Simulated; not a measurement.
# NbC/BP/NbC: conductance against the thickness of the layer, part 6 of 6

Wanted: T(E), the conductance and its decay constant for NbC/BP/NbC. Both electrodes are NbC rock salt(111); the barrier is BP zinc blende(111) (whole bilayers). In the first transport cell, after relaxation, the nearest pair of electrode and barrier is Nb–P at 2.91 Å, at a slant, at the lower face and Nb–B at 2.62 Å, at a slant, at the upper one. All share a net of side 3.182 Å, which strains the lower electrode by +0.0 % and the barrier by -1.1 %, against typed lattice constants near PBE's. The first steps treat the bulk electrodes alone.

PBE DFT, plane waves, PAW files (the session's first sound run).

So far. Step 9 (Conductance, atomic planes in the barrier 12, gap …): G = 1.0e13 S/m² (1/G = 0.1000 Ω µm²), 0.42 times the step before of this kind. The largest error estimate is 59 %, from the leads' potential steps. In the worse lead the potential repeats within 38 meV, which the program flags as too much for a lead, so G carries that doubt. Step 11 (Fit against thickness): From the end points alone, β = ln(2.35e+14 / 1e+13) / 10.58 Å = 3.16 / 10.58 Å = 0.30 Å⁻¹.

## 12. A check of the settings, 36 atoms: total_charge = -1

This step: PBE DFT, plane waves, PAW files; ballistic transmission by layer matching between semi-infinite leads; changed: total_charge = -1.

System of this step: NbC/BP/NbC. The cell holds 36 atoms: 16 Nb, 14 C, 3 P and 3 B. Cell: a = 3.182 Å, b = 3.182 Å, c = 59.902 Å, α = 90.0°, β = 90.0°, γ = 120.0°. Regions: left electrode, 15 atoms (8 Nb and 7 C); barrier, 6 atoms (3 P and 3 B); right electrode, 15 atoms (8 Nb and 7 C). Vacuum lies along c. The cell carries charge −1.

It is meant to test what a charged cell does. Where the input is shown as a difference, that is against the step before, not the twin.

Contents of input.yaml:

```yaml
crystal:
  lattice:
    - [3.182, 0.0, 0.0]
    - [-1.591, 2.7556928348, 0.0]
    - [0.0, 0.0, 59.9021979385]
  atoms:
    - { symbol: Nb, position: [0.33333333, 0.66666667, 0.1168571478] }
    - { symbol: C, position: [0.66666667, 0.33333333, 0.1384187235] }
    - { symbol: Nb, position: [0.0, 0.0, 0.1599802991] }
    - { symbol: C, position: [0.33333333, 0.66666667, 0.1815418747] }
    - { symbol: Nb, position: [0.66666667, 0.33333333, 0.2031034504] }
    - { symbol: C, position: [0.0, 0.0, 0.224665026] }
    - { symbol: Nb, position: [0.33333333, 0.66666667, 0.2462266016] }
    - { symbol: C, position: [0.66666667, 0.33333333, 0.2677881773] }
    - { symbol: Nb, position: [0.0, 0.0, 0.2893497529] }
    - { symbol: C, position: [0.33333333, 0.66666667, 0.3109113285] }
    - { symbol: Nb, position: [0.66666667, 0.33333333, 0.3324729042] }
    - { symbol: C, position: [0.0, 0.0, 0.3540344798] }
    - { symbol: Nb, position: [0.33333333, 0.66666667, 0.3755960554] }
    - { symbol: C, position: [0.66666667, 0.33333333, 0.3971576311] }
    - { symbol: Nb, position: [0.0, 0.0, 0.4145152701] }
    - { symbol: P, position: [0.33333333, 0.66666667, 0.4522536377] }
    - { symbol: B, position: [0.66666667, 0.33333333, 0.464555997] }
    - { symbol: P, position: [0.66666667, 0.33333333, 0.4976024531] }
    - { symbol: B, position: [0.0, 0.0, 0.5084498461] }
    - { symbol: P, position: [0.0, 0.0, 0.5417618448] }
    - { symbol: B, position: [0.33333333, 0.66666667, 0.553426217] }
    - { symbol: Nb, position: [0.66666667, 0.33333333, 0.5847010773] }
    - { symbol: C, position: [0.0, 0.0, 0.6028423689] }
    - { symbol: Nb, position: [0.33333333, 0.66666667, 0.6244039446] }
    - { symbol: C, position: [0.66666667, 0.33333333, 0.6459655202] }
    - { symbol: Nb, position: [0.0, 0.0, 0.6675270958] }
    - { symbol: C, position: [0.33333333, 0.66666667, 0.6890886715] }
    - { symbol: Nb, position: [0.66666667, 0.33333333, 0.7106502471] }
    - { symbol: C, position: [0.0, 0.0, 0.7322118227] }
    - { symbol: Nb, position: [0.33333333, 0.66666667, 0.7537733984] }
    - { symbol: C, position: [0.66666667, 0.33333333, 0.775334974] }
    - { symbol: Nb, position: [0.0, 0.0, 0.7968965496] }
    - { symbol: C, position: [0.33333333, 0.66666667, 0.8184581253] }
    - { symbol: Nb, position: [0.66666667, 0.33333333, 0.8400197009] }
    - { symbol: C, position: [0.0, 0.0, 0.8615812765] }
    - { symbol: Nb, position: [0.33333333, 0.66666667, 0.8831428522] }
kpoints:
  mp_grid: { grid: [12, 12, 1] }
scf:
  occupations: { method: fermi_dirac, width: 0.1 }
  max_iter: 150
hamiltonian:
  xc: pbe
output:
  transmission:
    kmesh: [12, 12]
    e_range: [-2, 3]
    de: 0.1
    leads: [[6, 8], [28, 30]]
  dos: { projected: true, e_range: [-6, 5], de: 0.05 }
  write_potential: true
  write_density: true
  volumetric_format: npy
total_charge: -1
```

Run with:

```
$ dft run input.yaml --threads 4 --pin off --max-ram 10240MiB --backend cpu --events-out ev --progress --plain --runs-dir out
```

Numbers of over 12 decimals in the logs are rounded to 6 here.

The log of the run:

```text
[...]
Crystal: 36 atoms, lattice volume = 525.259 Å³
Basis set: ecut = 420 eV, 10317 PW (Γ)
Bands: 181, of which v1, the nominal top of the filled ones, is band 145 counted from 1 (144 counted from 0)
Symmetry: 6 space group operations
[...]
k-points: 19 of 144 (time reversal used)
[...]
SCF iter   1: F=—  HF=-79405.624333 eV  |F-HF|=—  |Δ(HF+E_count)|=         —  Δρ=2.71e-1  dr2=1.58e5  ethr=1.77e-3  ⟨swp⟩=18.5  Hψ=28432  notcnv=0  defer=91
[...]
SCF iter  15: F=-79086.608038 eV  HF=-79086.608038 eV  |F-HF|=3.88e-8  |Δ(HF+E_count)|=   7.63e-9  Δρ=1.05e-6  dr2=4.65e-8  ethr=3.46e-11  ⟨swp⟩=20.1  Hψ=18967  notcnv=0
SCF 1 converged in 15 iterations: F = -79086.608038 eV  dr2 = 4.65e-8
[...]
transmission: 101 of 1007 steps passed
transmission: 203 of 1007 steps passed
[...]
transmission: 1007 of 1007 steps passed
[...]
SCF converged after 15 iterations
Free energy (F): -79086.608038 eV
[...]
Internal energy: -79086.107761 eV  (E = F + TS)
E sigma→0 (E₀):  -79086.357900 eV
Entropy (-TS):   -0.500276 eV (-13.897 meV/atom)
Fermi energy:    13.303570 eV
[...]
--- Band table (eV; the first three rows and the last of 19) ---
  k-point 0: bands = [... 141 lower, 12.5050, 12.5370, 12.5370, 12.7793, 12.7793, 12.8046, 12.8046, 13.0067, ... 32 higher]
  k-point 1: bands = [... 141 lower, 12.5619, 12.6032, 12.6431, 12.6547, 12.8372, 13.0167, 13.0790, 13.0992, ... 32 higher]
  k-point 2: bands = [... 141 lower, 12.6657, 12.6769, 12.8171, 12.9305, 12.9354, 12.9497, 13.0007, 13.3168, ... 32 higher]
  k-point 18: bands = [... 141 lower, 13.7945, 13.9137, 14.0443, 14.0630, 14.0670, 14.1003, 14.1231, 14.1248, ... 32 higher]
--- Transmission ---
  basis      : 85 plane waves across, 53 finite elements along
  points     : 19, standing for a mesh of 12 x 12
[...]
channels       : 1.333333e0 a spin
[...]
slowest decay  : 0.3101 /Å at (0.3333, 0.3333)
[...]
channels       : 1.333333e0 a spin
[...]
slowest decay  : 0.3097 /Å at (0.3333, 0.3333)
  junction   : crystal 0 to crystal 1, 17.22 to 42.45 Å
    transmission   : 1.467614e-1 a spin
[...]
```

Wall time 9.2 min (4 threads of Arm Neoverse N1, shared host); peak memory 3.3 GiB.

Numbers from this step:

- free energy: -79086.6080 eV
- Fermi energy: 13.30 eV
- transmission at the Fermi level (a spin, zone mean): 0.1468
- channels of the lower lead: 1.333
- channels of the upper lead: 1.333
- potential step in the lower lead: 33.9 meV
- potential step in the upper lead: 40.2 meV

One spin. The transmission, zone mean by energy, zero at the Fermi level:

| energy (eV) | transmission, zone mean |
| --- | --- |
| -2.00 | 0.0183 |
| -1.80 | 0.00569 |
| -1.50 | 0.0489 |
| -1.30 | 0.0551 |
| -1.00 | 0.0692 |
| -0.80 | 0.0843 |
| -0.60 | 0.0814 |
| -0.30 | 0.102 |
| -0.10 | 0.134 |
| 0.00 | 0.147 |
| 0.10 | 0.157 |
| 0.30 | 0.207 |
| 0.40 | 0.0911 |
| 0.60 | 0.0514 |
| 0.90 | 0.142 |
| 1.00 | 0.191 |
| 1.10 | 0.180 |
| 1.30 | 0.124 |
| 1.60 | 0.200 |
| 1.80 | 0.243 |
| 2.00 | 0.425 |
| 2.20 | 0.429 |
| 2.30 | 0.399 |
| 2.50 | 0.350 |
| 2.70 | 0.429 |
| 2.80 | 0.337 |
| 3.00 | 0.607 |

One spin. The open channels, zone mean by energy, zero at the Fermi level:

| energy (eV) | lower lead | upper lead |
| --- | --- | --- |
| -2.00 | 0.417 | 0.417 |
| -1.90 | 0.375 | 0.375 |
| -1.70 | 0.333 | 0.333 |
| -1.60 | 0.5 | 0.542 |
| -1.50 | 0.5 | 0.5 |
| -1.30 | 0.646 | 0.646 |
| -1.20 | 0.646 | 0.646 |
| -1.10 | 0.854 | 0.854 |
| -0.90 | 0.965 | 0.965 |
| -0.80 | 0.965 | 0.965 |
| -0.60 | 1.01 | 1.01 |
| -0.50 | 1.01 | 1.01 |
| -0.40 | 1.01 | 1.01 |
| -0.20 | 1.21 | 1.21 |
| -0.10 | 1.25 | 1.25 |
| 0.00 | 1.33 | 1.33 |
| 0.20 | 1.38 | 1.38 |
| 0.30 | 1.39 | 1.39 |
| 0.40 | 1.39 | 1.39 |
| 0.60 | 1.64 | 1.64 |
| 0.70 | 1.68 | 1.68 |
| 0.80 | 1.72 | 1.72 |
| 1.00 | 1.76 | 1.76 |
| 1.10 | 1.81 | 1.81 |
| 1.20 | 1.81 | 1.81 |
| 1.40 | 1.68 | 1.72 |
| 1.50 | 1.76 | 1.76 |
| 1.60 | 1.85 | 1.85 |
| 1.80 | 2.39 | 2.39 |
| 1.90 | 2.37 | 2.37 |
| 2.10 | 2.02 | 2.02 |
| 2.20 | 1.98 | 1.98 |
| 2.30 | 1.69 | 1.69 |
| 2.50 | 1.65 | 1.65 |
| 2.60 | 1.48 | 1.48 |
| 2.70 | 1.31 | 1.31 |
| 2.90 | 1.23 | 1.23 |
| 3.00 | 1.56 | 1.56 |

Transmission over k1 and k2. At 0.0000 eV from the Fermi level.

Values, 12 rows by 12 columns:
```
0.041 0.138 0.178 0.074 0.074 0.178 0.138 0.041 0.005 0.096 0.096 0.005
0.031 0.178 0.283 0.108 0.153 0.108 0.283 0.178 0.031 0.096 0.000 0.096
0.042 0.074 0.108 0.051 0.112 0.112 0.051 0.108 0.074 0.042 0.096 0.096
0.031 0.074 0.153 0.112 0.239 0.524 0.239 0.112 0.153 0.074 0.031 0.005
0.041 0.178 0.108 0.112 0.524 0.804 0.804 0.524 0.112 0.108 0.178 0.041
0.003 0.138 0.283 0.051 0.239 0.804 0.000 0.804 0.239 0.051 0.283 0.138
0.041 0.041 0.178 0.108 0.112 0.524 0.804 0.804 0.524 0.112 0.108 0.178
0.031 0.005 0.031 0.074 0.153 0.112 0.239 0.524 0.239 0.112 0.153 0.074
0.042 0.096 0.096 0.042 0.074 0.108 0.051 0.112 0.112 0.051 0.108 0.074
0.031 0.096 0.000 0.096 0.031 0.178 0.283 0.108 0.153 0.108 0.283 0.178
0.041 0.005 0.096 0.096 0.005 0.041 0.138 0.178 0.074 0.074 0.178 0.138
0.003 0.041 0.031 0.042 0.031 0.041 0.003 0.041 0.031 0.042 0.031 0.041
```
Columns: k1 (b1) from -0.5 to 0.417; rows upwards: k2 (b2) from -0.5 to 0.417.

Open channels of the lower lead over k1 and k2. At 0.0000 eV from the Fermi level.

Ten even steps from '0' (0.00) to '9' (3.00):
```
333663333333
333636333303
666333366633
363366633633
336366663633
333366966333
333636666363
333633666336
633666333366
330333363633
333333336633
333633333633
```
Columns: k1 (b1) from -0.5 to 0.417; rows upwards: k2 (b2) from -0.5 to 0.417.

Projected DOS an atom over height of the atomic layer and energy from the Fermi level. Layers: Nb C Nb C Nb C Nb C Nb C Nb C Nb C Nb P B P B P B Nb C Nb C Nb C Nb C Nb C Nb C Nb C Nb; projections on atoms miss part of the total, and the computed bands can run out at the top of the range; a column is the mean of 3 neighbouring layers, the last of those left over.

Values in states/eV, 22 rows by 12 columns, each cell a mean:
```
1.27 0.54 0.96 0.52 0.80 0.15 0.18 0.87 0.51 0.92 0.55 1.27
0.83 0.44 0.70 0.47 0.54 0.09 0.12 0.62 0.44 0.70 0.42 0.82
0.60 0.46 0.62 0.44 0.48 0.07 0.12 0.59 0.41 0.64 0.46 0.63
0.53 0.38 0.45 0.44 0.41 0.07 0.12 0.56 0.39 0.45 0.36 0.49
0.59 0.35 0.49 0.36 0.55 0.13 0.16 0.59 0.40 0.50 0.39 0.62
0.71 0.27 0.37 0.24 0.62 0.12 0.12 0.41 0.26 0.36 0.26 0.70
0.84 0.26 0.42 0.28 0.55 0.10 0.11 0.40 0.28 0.41 0.26 0.82
0.87 0.23 0.32 0.24 0.42 0.10 0.10 0.36 0.24 0.33 0.23 0.87
0.53 0.22 0.17 0.19 0.33 0.14 0.16 0.39 0.23 0.20 0.22 0.51
0.39 0.29 0.26 0.30 0.39 0.21 0.19 0.29 0.23 0.24 0.29 0.43
0.12 0.15 0.15 0.16 0.17 0.24 0.25 0.22 0.15 0.14 0.14 0.11
0.09 0.13 0.13 0.12 0.12 0.31 0.31 0.23 0.16 0.15 0.14 0.10
0.22 0.23 0.22 0.24 0.26 0.55 0.43 0.31 0.24 0.21 0.23 0.21
0.34 0.31 0.31 0.30 0.33 0.65 0.45 0.32 0.28 0.31 0.30 0.33
0.76 0.48 0.46 0.44 0.39 0.51 0.32 0.30 0.41 0.45 0.48 0.74
0.90 0.55 0.57 0.65 0.55 0.38 0.34 0.45 0.60 0.56 0.55 0.90
1.22 1.17 1.26 1.33 1.36 0.47 0.42 1.10 1.29 1.26 1.14 1.22
1.17 2.00 2.16 1.97 1.51 0.56 0.53 1.57 2.05 2.17 2.01 1.18
0.90 1.02 0.89 0.84 1.09 0.54 0.51 1.25 0.87 0.92 1.07 0.92
0.44 0.47 0.51 0.54 0.64 0.44 0.47 0.78 0.55 0.50 0.46 0.44
0.39 0.47 0.40 0.41 0.39 0.40 0.40 0.39 0.41 0.39 0.47 0.39
0.37 0.48 0.50 0.47 0.44 0.41 0.42 0.44 0.48 0.52 0.50 0.39
```
Columns: height of the atomic layer (Å) from 8.29 to 51.6 (not evenly spaced); rows upwards: energy from the Fermi level (eV) from -6 to 1.7.

The transmission at the Fermi level, both spins, is 0.294 against 0.241 in the twin: a change of +22 %, at 1.9 times the CPU time.

## 13. A repeat with changed settings, 34 atoms

This step: PBE DFT, plane waves, PAW files; ballistic transmission by layer matching between semi-infinite leads; changed: output.transmission.e_range = [1, -1].

System of this step: NbC/BP/NbC. The cell holds 34 atoms: 16 Nb, 14 C, 2 P and 2 B. Its edges and angles: a = 3.182 Å, b = 3.182 Å, c = 57.257 Å, α = 90.0°, β = 90.0°, γ = 120.0°. Regions: left electrode, 15 atoms (8 Nb and 7 C); barrier, 4 atoms (2 P and 2 B); right electrode, 15 atoms (8 Nb and 7 C). Vacuum lies along c.

This run repeats an earlier one, its twin (the conductance run, 4 atomic planes between the electrodes), with one setting changed (output.transmission.e_range; files written aside). The setting was drawn as a possible misstep, on purpose. Where the input is shown as a difference, that is against the step before, not the twin.

Contents of input.yaml:

```yaml
crystal:
  lattice:
    - [3.182, 0.0, 0.0]
    - [-1.591, 2.7556928348, 0.0]
    - [0.0, 0.0, 57.256953315]
  atoms:
    - { symbol: Nb, position: [0.33333333, 0.66666667, 0.1222558937] }
    - { symbol: C, position: [0.66666667, 0.33333333, 0.1448136041] }
    - { symbol: Nb, position: [0.0, 0.0, 0.1673713145] }
    - { symbol: C, position: [0.33333333, 0.66666667, 0.1899290249] }
    - { symbol: Nb, position: [0.66666667, 0.33333333, 0.2124867354] }
    - { symbol: C, position: [0.0, 0.0, 0.2350444458] }
    - { symbol: Nb, position: [0.33333333, 0.66666667, 0.2576021562] }
    - { symbol: C, position: [0.66666667, 0.33333333, 0.2801598666] }
    - { symbol: Nb, position: [0.0, 0.0, 0.302717577] }
    - { symbol: C, position: [0.33333333, 0.66666667, 0.3252752874] }
    - { symbol: Nb, position: [0.66666667, 0.33333333, 0.3478329978] }
    - { symbol: C, position: [0.0, 0.0, 0.3703907082] }
    - { symbol: Nb, position: [0.33333333, 0.66666667, 0.3929484186] }
    - { symbol: C, position: [0.66666667, 0.33333333, 0.415506129] }
    - { symbol: Nb, position: [0.0, 0.0, 0.4336656829] }
    - { symbol: P, position: [0.33333333, 0.66666667, 0.4731475455] }
    - { symbol: B, position: [0.66666667, 0.33333333, 0.4860182681] }
    - { symbol: P, position: [0.66666667, 0.33333333, 0.5205914551] }
    - { symbol: B, position: [0.0, 0.0, 0.5327947158] }
    - { symbol: Nb, position: [0.33333333, 0.66666667, 0.5655144601] }
    - { symbol: C, position: [0.66666667, 0.33333333, 0.584493871] }
    - { symbol: Nb, position: [0.0, 0.0, 0.6070515814] }
    - { symbol: C, position: [0.33333333, 0.66666667, 0.6296092918] }
    - { symbol: Nb, position: [0.66666667, 0.33333333, 0.6521670022] }
    - { symbol: C, position: [0.0, 0.0, 0.6747247126] }
    - { symbol: Nb, position: [0.33333333, 0.66666667, 0.697282423] }
    - { symbol: C, position: [0.66666667, 0.33333333, 0.7198401334] }
    - { symbol: Nb, position: [0.0, 0.0, 0.7423978438] }
    - { symbol: C, position: [0.33333333, 0.66666667, 0.7649555542] }
    - { symbol: Nb, position: [0.66666667, 0.33333333, 0.7875132646] }
    - { symbol: C, position: [0.0, 0.0, 0.8100709751] }
    - { symbol: Nb, position: [0.33333333, 0.66666667, 0.8326286855] }
    - { symbol: C, position: [0.66666667, 0.33333333, 0.8551863959] }
    - { symbol: Nb, position: [0.0, 0.0, 0.8777441063] }
kpoints:
  mp_grid: { grid: [12, 12, 1] }
scf:
  occupations: { method: fermi_dirac, width: 0.1 }
  max_iter: 150
hamiltonian:
  xc: pbe
output:
  transmission:
    kmesh: [30, 30]
    e_range: [1, -1]
    de: 0.0375
    leads: [[6, 8], [26, 28]]
```

The log of the run:

```text
Error: invalid value for `output.transmission.e_range`: [1, -1] eV must be finite with min < max
```

Run time: 0.07 s. Hardware: 4 threads; peak memory 0.079 GiB.

The program refused the input before any cycle.

The program's message: “Error: invalid value for `output.transmission.e_range`: [1, -1] eV must be finite with min < max”

The change that led to it: output.transmission.e_range = [1, -1].

## 14. Results

```
1/G at 7.55 Å gap : 0.00425 Ω um²
1/G at 18.1 Å gap : 0.1000 Ω um²
decay constant β  : 0.3 Å⁻¹
```

**Reading.** A fit of ln G against d gives β = 0.3 Å⁻¹, and step by step the slopes are 0.24, 0.32, 0.32 and 0.33 Å⁻¹. They differ by more than a fifth, so the fit is an average; how much of this is a real bend and how much error of the runs wasn't traced. At the Fermi level the layers of the barrier in the wide-window run (6 planes) hold from 0.078 to 0.20 states an eV and atom: none is empty there, through tails of the electrodes' states or through bands of its own. The program's largest error estimate on these conductances is 59 %, from the leads' potential steps, in the run that gave 1.0e13 S/m². In 5 of these 5 runs a lead's potential steps by more than 25 meV, which the program flags as too much. No spin-orbit coupling, phonons, disorder or image charges enter; the interfaces are ordered, one cell wide and lattice-matched by strain. Semilocal gaps are too small, which can bring a band edge of the barrier nearer to the Fermi level than it is.

[Logs are printed without paths, hosts, clocks, repeated set-up lines and the standing remarks that a program may print on its own settings, such as how far it seeks lower states.]

[Hosts, paths, dates, database ids (printed as entryN), source tags and the programs' standing remarks are cut or masked in the printed files.]
